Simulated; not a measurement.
# MgAs2 (built on the sites of a database entry of SrN2): phonon inputs changed, part 2 of 2

Aim: a phonon run on MgAs2 (built on the sites of a database entry of SrN2) at the usual settings, then tests of other inputs against it.

DFT PBE+D3(BJ), scalar-relativistic, plane waves, PAW.

So far, highest frequency on the path or at a solved wavevector (cm⁻¹): step 3 (phonons on a q mesh) 252.

The structure was built from a prototype and need not be the compound's stable phase.

## (4) Test: Raman by displacements

The change under test: Raman by displacements. Against the base run the input also has a cap on SCF iterations.

Contents of input.yaml:

```yaml
crystal:
  lattice:
    - [-1.8124776068, 1.8124776068, 4.3016932917]
    - [1.8124776068, -1.8124776068, 4.3016932917]
    - [1.8124776068, 1.8124776068, -4.3016932917]
  atoms:
    - { symbol: Mg, position: [0.0, 0.0, 0.0] }
    - { symbol: As, position: [0.3539007466, 0.3539007466, 0.0] }
    - { symbol: As, position: [0.6460992534, 0.6460992534, 0.0] }
kpoints:
  mp_grid: { grid: [16, 16, 16] }
hamiltonian:
  xc: pbe
  dispersion: d3bj
scf:
  occupations: { method: methfessel_paxton, width: 0.2 }
  max_iter: 80
output:
  eigenvalues: true
phonons:
  method: fd
  supercell: [1, 1, 1]
  raman: true
```

On the command line:

```bash
> dft run input.yaml --threads 8 --pin off --max-ram 14336MiB --backend cpu --events-out ev --progress --plain --runs-dir out
```

Numbers of over 12 decimals in the logs are rounded to 6 here.

What it wrote:

```text
Error: invalid value for `phonons.raman`: set with method: fd — Raman tensors are formed of the response to a field inside a basis, which finite displacements do not solve; remove raman or use method: dfpt
```

Wall time 0.03 s (8 threads of AMD EPYC 9R14 (Zen 4), shared host); peak memory 0.042 GiB.

The program refused the input before any cycle.

The program's message: “Error: invalid value for `phonons.raman`: set with method: fd — Raman tensors are formed of the response to a field inside a basis, which finite displacements do not solve; remove raman or use method: …”

The fault put into the input: Raman tensors asked of finite displacements.

## (5) Test: a typed displacement of 0.01 Å

The change under test: a typed displacement of 0.01 Å. A short step drowns in force noise and a long one picks up anharmonic terms. Against the base run the input also has finite displacements, to which this key belongs, in place of linear response, in a 2×2×2 supercell.

input.yaml, the sections that differ from step 4:

```yaml
scf:
  occupations: { method: methfessel_paxton, width: 0.2 }
phonons:
  method: fd
  supercell: [2, 2, 2]
  temperatures: { t_max: 1000, t_step: 50 }
  qpath:
    path:
      - [[0.0, 0.0, 0.0], [0.0, 0.0, 0.5], [0.25, 0.25, 0.25], [0.0, 0.5, 0.0], [0.0, 0.0, 0.0], [0.5, 0.5, -0.5], [0.29438195, 0.70561805, -0.29438195]]
      - [[-0.29438195, 0.29438195, 0.29438195], [0.0, 0.0, 0.0]]
      - [[0.0, 0.0, 0.5], [-0.08876391, 0.08876391, 0.5]]
      - [[0.5, 0.5, -0.08876391], [0.5, 0.5, -0.5]]
    npoints: 10
  amplitude: 0.01
# crystal, kpoints, hamiltonian, output: as in step 4
```

What it wrote:

```text
Warning: phonons: the dynamical matrix that this run interpolates holds no multipole term above the dipole-dipole one, and a site of this crystal is no centre of inversion, so its interpolated transverse optical and acoustic branches and sound speeds can stay off near Gamma, and the density of states and the thermodynamics with them. What a run solves at a wave vector of phonons.qpoints, Gamma apart, where the deck admits one, is free of this, and under fd what a larger phonons.supercell samples
Engine: dft, x86_64-unknown-linux-gnu
Pseudopotentials: kind: paw
Pseudopotential: Mg, paw, valence charge 10, recommended cutoff 420 eV (normal), Mg.paw
Pseudopotential: As, paw, valence charge 15, recommended cutoff 420 eV (normal), As.paw
Functional definition: PBE
  parameter kappa = 0.804
  parameter beta = 0.066725
  exchange = pbe_x(kappa = kappa, mu = beta*pi^2/3)
  correlation = pbe_c(beta = beta)
Crystal: 24 atoms, lattice volume = 452.204 Å³
Basis set: ecut = 420 eV, 8813 PW (Γ), exchange–correlation on 144×144×144 points (8 copies of the dense FFT grid, shifted against one another)
Bands: 187, of which v1, the nominal top of the filled ones, is band 160 counted from 1 (159 counted from 0)
Symmetry: 128 space group operations
k-points: 59 of 512
Non-local potential: Mg, projectors of the file, l = 0: 3, l = 1: 2, l = 2: 1
Non-local potential: As, projectors of the file, l = 0: 2, l = 1: 2, l = 2: 3, l = 3: 1
PAW form: soft (Blöchl's): semilocal exchange-correlation on the pseudo side does not see the compensation charge
PAW one-centre angular grid: Mg, 110 points (default); XC on 64 Gauss nodes
PAW one-centre angular grid: As, 590 points (default); XC on 64 Gauss nodes
Initial density: handed on by an earlier stage of this run
Initial wavefunctions: those handed on with the density
Functional: x = pbe(κ = 0.804, μ = 0.219515), c = pbe(β = 0.066725)
SCF iter   1: F=—  HF=-93099.408569 eV  |F-HF|=—  |Δ(HF+E_count)|=         —  Δρ=2.86e-7  dr2=3.62e-10  ethr=3.13e-12  ⟨swp⟩=3.0  Hψ=28244  notcnv=0
preconditioner: auto → Kerker (q_TF=auto, 2.575 Å⁻¹)  [metal: Δε(μ)=0.011 eV  Ē_g=8.314 eV  σ=0.200 eV  W_gap=0.04  n_scr=122 (ndim 8)  ℏωp=17.1 eV  f_vac=0.000  D(μ)=10.50/eV (n_scr^D=76)]
SCF iter   2: F=-93099.408569 eV  HF=-93099.408569 eV  |F-HF|=0.00e0  |Δ(HF+E_count)|=  2.91e-11  S|Δr|=    0.00e0  Δρ=1.88e-7  dr2=1.82e-10  ethr=1.00e-12  ⟨swp⟩=4.0  Hψ=32679  notcnv=0
SCF 1 converged in 2 iterations: F = -93099.408569 eV  dr2 = 1.82e-10
[...]
Bands: 24, of which v1, the nominal top of the filled ones, is band 20 counted from 1 (19 counted from 0)
Symmetry: 16 space group operations
k-points: 349 of 4096
[...]
eigensolver tolerance schedule: the retry pair's looser diagonalisation over-reported the residual by 128323.50 of it (diagonalisation noise at an unbounded share of the residual, at the tolerance the schedule requests for it); recorded, not acted on — ethr = c·dr2/N_el stays at c = 1.0e-1
[...]
SCF 2 converged in 2 iterations: F = -11637.426071 eV  dr2 = 1.85e-11
[...]
phonons: the bands overlap, so this run is a metal and interpolates without the dipole-dipole term. If the crystal is really an insulator or semiconductor, its LO-TO splitting is missing
Symmetry: 2 space group operations
k-points: 150 of 512 (time reversal used)
[...]
SCF 3 converged in 9 iterations: F = -93099.408395 eV  dr2 = 3.13e-11
[...]
SCF 4 converged in 8 iterations: F = -93099.408457 eV  dr2 = 5.53e-11
Symmetry: 8 space group operations
k-points: 59 of 512 (time reversal used)
[...]
SCF 5 converged in 9 iterations: F = -93099.408347 eV  dr2 = 2.16e-11
```

Wall time 4 min (8 threads); peak memory 11 GiB.

The run was cut off at the time limit after its SCF cycle had converged; no result of it is taken.

The program's message: “Warning: rende”

## (6) What came out

| Quantity | Value |
| --- | --- |
| highest optical mode at the zone centre (no LO-TO term), base | 222 cm⁻¹ |
| lowest optical zone-centre mode, base | 90.2 cm⁻¹ |

**Reading.** With Raman by displacements the run was refused at the start: Raman tensors asked of finite displacements. With a typed displacement of 0.01 Å the run was stopped at its time limit after 241 s, which says nothing on the setting. The base run itself has imaginary modes: it ran to its end, but the structure is not a minimum. With no gap, or one that is small against the smearing, the frequencies hang on the k mesh and the smearing, most of all near Kohn anomalies. In the phonons the program treats the change of the C6 weights of the dispersion term with coordination only in part. The starting cell was built on a prototype and not taken from a measurement, so the phase need not exist. These are harmonic frequencies at zero temperature: anharmonic shifts, linewidths and thermal expansion are left out.

[Logs are printed without paths, hosts, clocks, repeated set-up lines and the standing remarks that a program may print on its own settings, such as how far it seeks lower states.]

[Hosts, paths, dates, database ids (printed as entryN), source tags and the programs' standing remarks are cut or masked in the printed files.]
